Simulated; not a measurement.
# Simulated STM of Zr2CF2 MXene, 2 layers, AB

Wanted: filled- and empty-state images of Zr2CF2 MXene, 2 layers, AB.

Calculated with an electronic-structure code; plane-wave DFT, PBE-D4, built-in PAW, in the first sound run; inputs show where later runs differ.

Report form: the programs' logs are mostly left out.

## (1) The starting structure

The cell holds 10 atoms: 4 F, 4 Zr and 2 C. Cell: a = 3.289 Å, b = 3.289 Å, c = 54.781 Å, α = 90.0°, β = 90.0°, γ = 120.0°. Vacuum lies along c.

## (2) Relaxation

The starting cell is a guess, so the in-plane lattice and the atoms are relaxed first, with the slab cut off from its images along the normal.

Input file input.yaml:

```yaml
crystal:
  lattice:
    - [3.289, 0.0, 0.0]
    - [-1.6445, 2.848357553, 0.0]
    - [0.0, 0.0, 54.7813648066]
  atoms:
    - { symbol: F, position: [0.3333333333, 0.6666666667, 0.3915565097] }
    - { symbol: Zr, position: [0.6666666667, 0.3333333333, 0.4097668889] }
    - { symbol: C, position: [0.0, 0.0, 0.4334565465] }
    - { symbol: Zr, position: [0.3333333333, 0.6666666667, 0.4571462041] }
    - { symbol: F, position: [0.6666666667, 0.3333333333, 0.4753565833] }
    - { symbol: F, position: [0.6666666667, 0.3333333333, 0.5246434167] }
    - { symbol: Zr, position: [0.0, 0.0, 0.5428537959] }
    - { symbol: C, position: [0.3333333333, 0.6666666667, 0.5665434535] }
    - { symbol: Zr, position: [0.6666666667, 0.3333333333, 0.5902331111] }
    - { symbol: F, position: [0.0, 0.0, 0.6084434903] }
  periodic: [true, true, false]
kpoints:
  mp_grid: { grid: [10, 10, 1] }
hamiltonian:
  xc: pbe
  dispersion: d4
scf:
  occupations: { method: fermi_dirac, width: 0.05 }
  convergence: { dr2_threshold: 1.0e-09 }
relax:
  f_tol: 0.015
  max_steps: 90
  cell: {}
output:
  write_potential: true
  write_density: true
  volumetric_format: npy
```

Started as:

```console
$ dft run input.yaml --threads 2 --pin off --max-ram 3072MiB --backend cpu --events-out ev --progress --plain --runs-dir out
```

Elapsed: 3.9 min, on 2 threads of Arm Neoverse N1, shared host; peak memory 0.96 GiB; 7.7 min of CPU time.

Step by step:

```
step  energy less that of the first step (eV)  largest force component (eV/Å)  volume (Å³)
   1                                   0.0000                          4.2229       513.21
   2                                  -1.8486                          2.2059       515.69
   3                                  -2.2403                          0.4783       507.58
   4                                  -2.3627                          0.0775       513.96
   5                                  -2.3737                          0.0241       512.77
   6                                  -2.3760                          0.0128       512.59
   7                                  -2.3766                          0.0083       512.50
  8*                                  -2.3759                          0.0083       512.50
```

Relaxation steps marked * repeat the geometry before them on a plane-wave basis chosen anew for their cell, so energy and pressure can jump there.

The run keeps the 12 symmetry operations that it works with, so distortions that break them were not tested.

```
cell as run  before  after  change
      a (Å)   3.289  3.287  -0.1 %
      b (Å)   3.289  3.287  -0.1 %
```

The atoms that moved most (Å, along periodic axes as changes of fractional coordinates times the final cell, across vacuum about the mean position):

```
atom     dx     dy      dz  length
 F10  0.000  0.000   0.682   0.682
  F1  0.000  0.000  -0.682   0.682
 Zr7  0.000  0.000   0.479   0.479
 Zr4  0.000  0.000  -0.479   0.479
  C3  0.000  0.000  -0.412   0.412
  C8  0.000  0.000   0.412   0.412
 Zr9  0.000  0.000   0.345   0.345
 Zr2  0.000  0.000  -0.345   0.345
```

This step gave:

- energy at zero smearing: -20483.6253 eV

The lattice constant a goes from 3.289 to 3.287 Å.

## (3) Band densities for the images

This step: plane-wave DFT, PBE-D4, built-in PAW; Tersoff-Hamann images.

In the Tersoff-Hamann model the current follows the density of the states between the Fermi level and the bias, at the tip's place. That density is a faint tail, so the mesh is dense, empty bands are added and converged tightly, and narrow windows give the spectrum.

The cell differs from the one that the last finished run ended in (c 54.781 → 30.245 Å).

Input file input.yaml:

```yaml
crystal:
  lattice:
    - [3.2867391482, 0.0, 0.0]
    - [-1.6433695741, 2.8463995979, 0.0]
    - [0.0, 0.0, 30.2449693804]
  atoms:
    - { symbol: F, position: [0.3333333333, 0.6666666667, 0.2810384726] }
    - { symbol: Zr, position: [0.6666666667, 0.3333333333, 0.3251618679] }
    - { symbol: C, position: [0.0, 0.0, 0.3658453354] }
    - { symbol: Zr, position: [0.3333333333, 0.6666666667, 0.4065582116] }
    - { symbol: F, position: [0.6666666667, 0.3333333333, 0.4506051451] }
    - { symbol: F, position: [0.6666666667, 0.3333333333, 0.5493948549] }
    - { symbol: Zr, position: [0.0, 0.0, 0.5934417884] }
    - { symbol: C, position: [0.3333333333, 0.6666666667, 0.6341546646] }
    - { symbol: Zr, position: [0.6666666667, 0.3333333333, 0.6748381321] }
    - { symbol: F, position: [0.0, 0.0, 0.7189615274] }
kpoints:
  mp_grid: { grid: [24, 24, 1] }
hamiltonian:
  xc: pbe
  dispersion: d4
scf:
  occupations: { method: fermi_dirac, width: 0.05 }
  convergence: { dr2_threshold: 1.0e-09 }
  n_extra_bands: 18
efield:
  axis: 3
  dipole_correction: true
  ramp_position: 0.97
  ramp_width: 0.06
output:
  band_densities:
    - { e_range: [-1.0, 0] }
    - { e_range: [-1.5, 0] }
    - { e_range: [-2.5, 0] }
    - { e_range: [0, 1.0] }
    - { e_range: [0, 1.5] }
    - { e_range: [0, 2.5] }
    - { e_range: [-3.0, -2.8] }
    - { e_range: [-2.8, -2.6] }
    - { e_range: [-2.6, -2.4] }
    - { e_range: [-2.4, -2.2] }
    - { e_range: [-2.2, -2.0] }
    - { e_range: [-2.0, -1.8] }
    - { e_range: [-1.8, -1.6] }
    - { e_range: [-1.6, -1.4] }
    - { e_range: [-1.4, -1.2] }
    - { e_range: [-1.2, -1.0] }
    - { e_range: [-1.0, -0.8] }
    - { e_range: [-0.8, -0.6] }
    - { e_range: [-0.6, -0.4] }
    - { e_range: [-0.4, -0.2] }
    - { e_range: [-0.2, 0.0] }
    - { e_range: [0.0, 0.2] }
    - { e_range: [0.2, 0.4] }
    - { e_range: [0.4, 0.6] }
    - { e_range: [0.6, 0.8] }
    - { e_range: [0.8, 1.0] }
    - { e_range: [1.0, 1.2] }
    - { e_range: [1.2, 1.4] }
    - { e_range: [1.4, 1.6] }
    - { e_range: [1.6, 1.8] }
    - { e_range: [1.8, 2.0] }
    - { e_range: [2.0, 2.2] }
    - { e_range: [2.2, 2.4] }
    - { e_range: [2.4, 2.6] }
    - { e_range: [2.6, 2.8] }
    - { e_range: [2.8, 3.0] }
  band_residual_tolerance: 0.0001
  dos: { projected: true, e_range: [-5, 4] }
  write_potential: true
  write_density: true
  volumetric_format: npy
basis:
  ecutwfc: "600 eV"
```

Elapsed: 4.5 min, on 2 threads; peak memory 2 GiB.

This step gave:

```yaml
energy_at_zero_smearing: -20483.6209 eV
work_function_upper_face: 3.960 eV
dipole_along_the_normal: -8.47e-7 e·Å
decay_constant_at_minus_1_v: 1.282 Å⁻¹
decay_constant_at_minus_1p5_v: 1.309 Å⁻¹
decay_constant_at_minus_2p5_v: 1.333 Å⁻¹
decay_constant_at_plus_1_v: 1.045 Å⁻¹
decay_constant_at_plus_1p5_v: 1.027 Å⁻¹
decay_constant_at_plus_2p5_v: 0.7399 Å⁻¹
```

Tip height over the top atom over a1 and a2. Constant current at the density 5.614e-06 e/Å^3, sample bias +1.5 V.

Ten even steps from '0' (2.78 Å) to '9' (3.17 Å):
```
999988765543333345567889999
999887765443333445677889999
998877655433333455677889999
988776654433334456677889999
887766544333334456677888888
777665443333334456677788888
766554433333334455667777777
655544333333334455566666666
554443333333334445555666655
444333333333333444455555554
333333333333333334444444444
333333333333333333333333333
333333333333333222222222222
333344444433332222111112222
334444444443322211111111222
344555555443322110000011223
455566655544322100000012234
556666665544321100000112344
667777766554321100001123455
777777776554321100011234556
788888776654321100112345667
888888876654321111123456678
999998876654322112234566788
999998876654322222345667889
999998876554322223455678899
999998876544322234456788999
999998776543333334567789999
```
Columns: a1 from 0 to 0.963; rows upwards: a2 from 0 to 0.963.

Tip height over the top atom over a1 and a2. Constant current at the density 2.529e-07 e/Å^3, sample bias +1.5 V.

Ten even steps from '_' (4.465 Å) to '@' (4.556 Å):
```
@@@@@@%%####**++==--::::......::::--==++**####%%@@@@@@
@@@@%%%%##**++==----::........::----==++**##%%%%@@@@@@
@@%%%%##**++====--::::......::::--====++**##%%%%@@@@@@
%%####**++++==--::::........::::--==++++**####%%%%%%%%
####**++++==--::::..........::::--==++++**############
****++====--::::::........::::::--====++******######**
++++====--::::::..........::::::--====++++++********++
====----::::::............::::::----======++++++++++==
------::::..................::::------================
::::::::....................::::::::------------------
::::..........................::::::::::::::::::::::::
......................................................
............::::::....................................
......::::::::::::::::..........__________________....
..::::::::::::::::::::::......____________________....
::::----------------::::....______________________....
::----==========----::::....____________________....::
--======++++======----::....__________________....::--
==++++++++++++++====--::....________________....::--==
++************++====--::....______________....::--====
**##########**++++==--::....____________....::--==++++
####%%%%####****++==--::....__________....::--==++****
%%%%%%%%%%####**++==--::....________....::--==++**####
@@@@@@@@%%####**++==--::....______....::--==++**####%%
@@@@@@@@%%####**++==--::............::--==++**####%%@@
@@@@@@@@%%##**++====--::..........::--====++**##%%@@@@
@@@@@@@@%%##**++==--::::........::::--==++**##%%@@@@@@
```
Columns: a1 from 0 to 0.963; rows upwards: a2 from 0 to 0.963.

Tip height over the top atom over a1 and a2. Constant current at the density 8.596e-07 e/Å^3, sample bias -1 V.

Ten even steps from '0' (2.82 Å) to '9' (3.19 Å):
```
999987665432111234566789999
999887654322112234567889999
998876543221112234567889999
888765443211112344567888999
877655432111112345567788888
766544321111112344566777877
665443211000112344566677776
554332110000112334556666666
443221100000112234455555555
332211100001112233444444444
222111100011112223333333333
211111111111111222222222222
111111111111111111122221111
112222222222111111111111111
222233333222211110000001111
233344443332211100000001112
344445444433211000000001123
455555555443211000000011234
566666665543221000000122345
667777666543221000001223456
778887766543221000012234566
888888776543221000122345677
899988776543211111123456778
999998876543211111234567889
999998776543211112345677899
999998766543211123456678999
999988765432211223456788999
```
Columns: a1 from 0 to 0.963; rows upwards: a2 from 0 to 0.963.

Tip height over the top atom over a1 and a2. Constant current at the density 1.384e-06 e/Å^3, sample bias -2.5 V.

Ten even steps from '0' (2.83 Å) to '9' (3.19 Å):
```
999987665432111234566789999
999887654322112234567889999
998876543321112334567889999
888765543211112345567888999
877655432211122345567788888
766554322111122345566777777
665443221111122344566677776
554332211111122334555666665
443322111111122334445555554
332211111111112233344444443
222111111111112222333333332
211111111111111222222222222
111112222211111111111111111
112222222222111111111111111
222333333322211100000000111
233344443332211000000000112
344455544432211000000001122
455555555433211000000011233
566666665443211000000112344
667777665543211000001123455
778887766543211000011234566
888888776543211000112345677
899988776543211001123456778
999998776543211111234567789
999998776543211112345677899
999998765432211122345678999
999988765432211223456788999
```
Columns: a1 from 0 to 0.963; rows upwards: a2 from 0 to 0.963.

Density over a1 and a2. Constant height 4.5 Å over the top atom, sample bias -2.5 V.

Values in units of 1e-8 e/Å³, 12 rows by 16 columns, each cell a mean:
```
2.9 2.9 2.8 2.7 2.5 2.4 2.4 2.3 2.3 2.4 2.5 2.6 2.7 2.8 2.9 2.9
2.8 2.7 2.7 2.6 2.5 2.4 2.4 2.4 2.4 2.5 2.5 2.6 2.7 2.8 2.8 2.8
2.6 2.6 2.5 2.5 2.4 2.4 2.4 2.4 2.4 2.5 2.5 2.6 2.6 2.7 2.7 2.7
2.5 2.5 2.4 2.4 2.4 2.4 2.4 2.4 2.4 2.4 2.5 2.5 2.5 2.5 2.5 2.5
2.3 2.4 2.4 2.4 2.4 2.4 2.4 2.4 2.4 2.3 2.3 2.3 2.3 2.3 2.3 2.3
2.3 2.3 2.4 2.4 2.4 2.4 2.4 2.3 2.3 2.2 2.2 2.2 2.2 2.2 2.2 2.2
2.3 2.4 2.4 2.5 2.5 2.4 2.4 2.3 2.2 2.1 2.1 2.1 2.1 2.1 2.2 2.2
2.4 2.5 2.5 2.5 2.5 2.4 2.3 2.2 2.1 2.1 2.0 2.0 2.0 2.1 2.2 2.3
2.6 2.6 2.7 2.6 2.6 2.5 2.3 2.2 2.1 2.0 2.0 2.0 2.1 2.2 2.3 2.5
2.7 2.8 2.8 2.7 2.6 2.5 2.3 2.2 2.1 2.1 2.1 2.1 2.2 2.4 2.5 2.6
2.9 2.9 2.8 2.7 2.6 2.5 2.3 2.2 2.2 2.2 2.2 2.3 2.4 2.6 2.7 2.8
3.0 2.9 2.8 2.7 2.6 2.5 2.3 2.3 2.2 2.3 2.3 2.5 2.6 2.7 2.8 2.9
```
Columns: a1 from 0 to 0.963; rows upwards: a2 from 0 to 0.963.

Table of local density of states 4 A over the top atom by energy, zero at the Fermi level; values in e/(Å³ eV):

```
energy (eV)  mean over the cell  over F (atom 10)  over Zr (atom 9)  over C (atom 8)
      -2.90                   0                 0                 0                0
      -2.50                   0                 0                 0                0
      -2.10              1.0e-8            1.5e-8            4.7e-9           1.2e-8
      -1.70              1.7e-8            2.4e-8            9.9e-9           1.9e-8
      -1.30              3.5e-8            4.6e-8            2.7e-8           3.4e-8
      -0.90              5.5e-8            7.2e-8            4.2e-8           5.1e-8
      -0.50              8.4e-8            1.1e-7            6.6e-8           7.5e-8
      -0.10              6.3e-8            8.0e-8            5.6e-8           5.4e-8
       0.10              8.3e-8            1.1e-7            6.4e-8           7.5e-8
       0.50              3.9e-7            4.9e-7            3.3e-7           3.6e-7
       0.90              7.2e-7            8.6e-7            6.5e-7           6.7e-7
       1.30              7.6e-7            9.2e-7            6.7e-7           7.1e-7
       1.70              5.7e-6            5.9e-6            5.7e-6           5.6e-6
       2.10              5.2e-4            5.2e-4            5.2e-4           5.2e-4
       2.50              1.5e-4            1.5e-4            1.5e-4           1.5e-4
       2.90              3.2e-4            3.2e-4            3.2e-4           3.2e-4
```

States from -1.5 to 0 eV. Table of planar mean of the window's density by height over the top atom:

```
height over the top atom (Å)  planar mean of the window's density (e/Å³)
                        1.50                                      8.8e-5
                        1.75                                      4.0e-5
                        2.00                                      1.9e-5
                        2.25                                      9.3e-6
                        2.50                                      4.6e-6
                        2.75                                      2.3e-6
                        3.00                                      1.2e-6
                        3.25                                      5.9e-7
                        3.50                                      3.0e-7
                        3.75                                      1.6e-7
                        4.00                                      8.1e-8
                        4.25                                      4.2e-8
                        4.50                                      2.2e-8
                        4.75                                      1.2e-8
                        5.00                                      6.2e-9
                        5.25                                      3.3e-9
                        5.50                                      1.8e-9
                        5.75                                     9.4e-10
                        6.00                                     5.1e-10
                        6.25                                     2.8e-10
                        6.50                                     1.5e-10
                        6.75                                     8.1e-11
```

Projected DOS per atom over height of the atomic layer and energy from the Fermi level. Layers: F Zr C Zr F F Zr C Zr F from below.

Values in states/eV, 22 rows by 10 columns, each cell a mean:
```
0.07 1.90 0.21 1.88 0.07 0.07 1.88 0.21 1.90 0.07
0.10 2.11 0.32 2.08 0.09 0.09 2.08 0.32 2.11 0.10
0.16 2.34 0.24 2.33 0.16 0.16 2.33 0.24 2.34 0.16
0.19 2.72 0.29 2.76 0.19 0.19 2.76 0.29 2.72 0.19
0.10 1.55 0.12 1.44 0.10 0.10 1.44 0.12 1.55 0.10
0.03 0.45 0.05 0.50 0.03 0.03 0.50 0.05 0.45 0.03
0.03 0.47 0.05 0.47 0.03 0.03 0.47 0.05 0.47 0.03
0.04 0.53 0.06 0.53 0.04 0.04 0.53 0.06 0.53 0.04
0.04 0.65 0.05 0.65 0.04 0.04 0.65 0.05 0.65 0.04
0.03 0.57 0.05 0.57 0.03 0.03 0.57 0.05 0.57 0.03
0.03 0.41 0.06 0.41 0.03 0.03 0.41 0.06 0.41 0.03
0.04 0.48 0.08 0.48 0.04 0.04 0.48 0.08 0.48 0.04
0.03 0.39 0.06 0.39 0.03 0.03 0.39 0.06 0.39 0.03
0.03 0.34 0.04 0.34 0.03 0.03 0.34 0.04 0.34 0.03
0.02 0.26 0.02 0.26 0.02 0.02 0.26 0.02 0.26 0.02
0.00 0.00 0.00 0.00 0.00 0.00 0.00 0.00 0.00 0.00
0.00 0.00 0.00 0.00 0.00 0.00 0.00 0.00 0.00 0.00
0.09 0.68 1.71 0.68 0.09 0.09 0.68 1.71 0.68 0.09
0.10 1.14 2.86 1.13 0.10 0.10 1.13 2.86 1.14 0.10
0.21 0.75 1.68 0.75 0.21 0.21 0.75 1.68 0.75 0.21
0.21 0.51 1.24 0.50 0.21 0.21 0.50 1.24 0.51 0.21
0.00 0.00 0.00 0.00 0.00 0.00 0.00 0.00 0.00 0.00
```
Columns: height of the atomic layer (Å) from 8.5 to 21.7 (not evenly spaced); rows upwards: energy from the Fermi level (eV) from -4.97 to 3.78.

Band density in the ca plane at fractional y = 0.667, with atoms of F and Zr and C within 0.2 Å of it.

Values in units of 1e-2 Å⁻³, 5 rows by 16 columns, each cell a mean:
```
0.0 0.0 0.0 0.0 0.0 0.0 0.0 0.4 3.7 1.8 1.7 1.7 0.2 0.0 0.0 0.2
0.0 0.0 0.0 0.0 0.0 0.0 0.0 0.3 2.4 2.3 2.1 2.9 0.4 0.0 0.0 0.2
0.0 0.0 0.0 0.0 0.0 0.0 0.2 2.2 0.8 2.2 3.6 4.9 1.3 0.0 0.0 0.3
0.0 0.0 0.0 0.0 0.0 0.0 0.3 4.3 0.7 2.1 4.0 4.8 1.7 0.1 0.0 0.3
0.0 0.0 0.0 0.0 0.0 0.0 0.0 0.3 1.5 2.4 2.7 4.0 0.6 0.0 0.0 0.2
```
Columns run along c (16.0 Å, from fractional 0.04 to 0.57 of the cell), rows up along a (3.3 Å). Atoms in or near the plane, at fractional coordinates: F at (0.28, 0.33), Zr at (0.41, 0.33).

Band density in the ca plane at fractional y = 0.667, with atoms of F and Zr and C within 0.2 Å of it.

Ten steps, logarithmic in the rise over the least value, from '0' (0.000 Å⁻³) to '9' (0.079 Å⁻³), each cell a mean:
```
77778764211000113346899888997543210000000000
67777764211000123336899889996333210000000000
77788875321000012457898778897642100000000000
87889986431000002467877777788652100000000000
88899998631000002467776887777653100000000000
88999999742000012467766886677653100000000000
88999998642000002467776887677653100000000000
88899987531000002467877787787652100000000000
77789975421000012467887777888642100000000000
```
Columns run along c (16.0 Å, from fractional 0.35 to 0.88 of the cell), rows up along a (3.3 Å). Atoms in or near the plane, at fractional coordinates: Zr at (0.41, 0.33), C at (0.63, 0.33).

Band density in the ca plane at fractional y = 0.667, with atoms of F and Zr and C within 0.2 Å of it.

Ten steps, logarithmic in the rise over the least value, from '0' (0.00 Å⁻³) to '9' (0.10 Å⁻³), each cell a mean:
```
77778764211000123446899888997543210000000000
67777764211000123436899889996343210000000000
77788875321000012457898778897643100000000000
88889986531000002467877777788652100000000000
88899998642000002467776887777653100000000000
88999999742000002467766886677653100000000000
88999999642000002467776887677653100000000000
88899987531000002467877777787653100000000000
87789976421000012467887777888642100000000000
```
Columns run along c (16.0 Å, from fractional 0.35 to 0.88 of the cell), rows up along a (3.3 Å). Atoms in or near the plane, at fractional coordinates: Zr at (0.41, 0.33), C at (0.63, 0.33).

By hand: a state at energy E under a flat barrier decays with κ = 0.512 √(barrier in eV) Å⁻¹. For the window at +1 V the mean barrier is 3.96 − (+0.50) = 3.46 eV, so κ = 0.95 Å⁻¹ for states at the zone centre; the fit gives 1.04 Å⁻¹. It is larger, as for states with momentum along the surface, which decay faster.

Over the biases and setpoints the corrugation runs from 0.011 to 0.42 Å.

## (4) A changed input

A run with a changed input: it repeats the earlier run that gave the images with kpoints.mp_grid.grid from [24, 24, 1] to [5, 5, 1]; its output block differs too.

input.yaml, the sections that differ from step 3:

```yaml
kpoints:
  mp_grid: { grid: [5, 5, 1] }
output:
  band_densities: [{ e_range: [-1.5, 0] }, { e_range: [0, 1.5] }]
  write_potential: true
  write_density: true
  volumetric_format: npy
# crystal, hamiltonian, scf, efield, basis: as in step 3
```

The job ended after 19 s (2 threads; peak memory 0.72 GiB).

```
                                    quantity  this run  earlier run  difference
              work function, upper face (eV)     4.177        3.960        0.22
              decay constant at -1.5 V (Å⁻¹)     1.324        1.309       0.016
corrugation at -1.5 V, setpoint from 3 Å (Å)    0.4859       0.3680        0.12
              decay constant at +1.5 V (Å⁻¹)    0.9838        1.027      -0.043
corrugation at +1.5 V, setpoint from 3 Å (Å)    0.2611       0.3940       -0.13
```

What moves beyond 0.01 in its unit (for the dipole 0.5 % and 5e-5 e·Å, for corrugations under 0.1 Å a tenth of their size): work function, upper face (+0.217 eV), corrugation at +1.5 V, setpoint from 3 Å (-0.133 Å), corrugation at -1.5 V, setpoint from 3 Å (+0.118 Å), decay constant at +1.5 V (-0.0427 Å⁻¹) and decay constant at -1.5 V (+0.0155 Å⁻¹).

The change shows in the results, which are not taken further.

(Part 1 of 2 ends here.)

[Logs are printed without paths, hosts, clocks, repeated set-up lines and the standing remarks that a program may print on its own settings, such as how far it seeks lower states.]

[Hosts, paths, dates, database ids (printed as entryN), source tags and the programs' standing remarks are cut or masked in the printed files.]
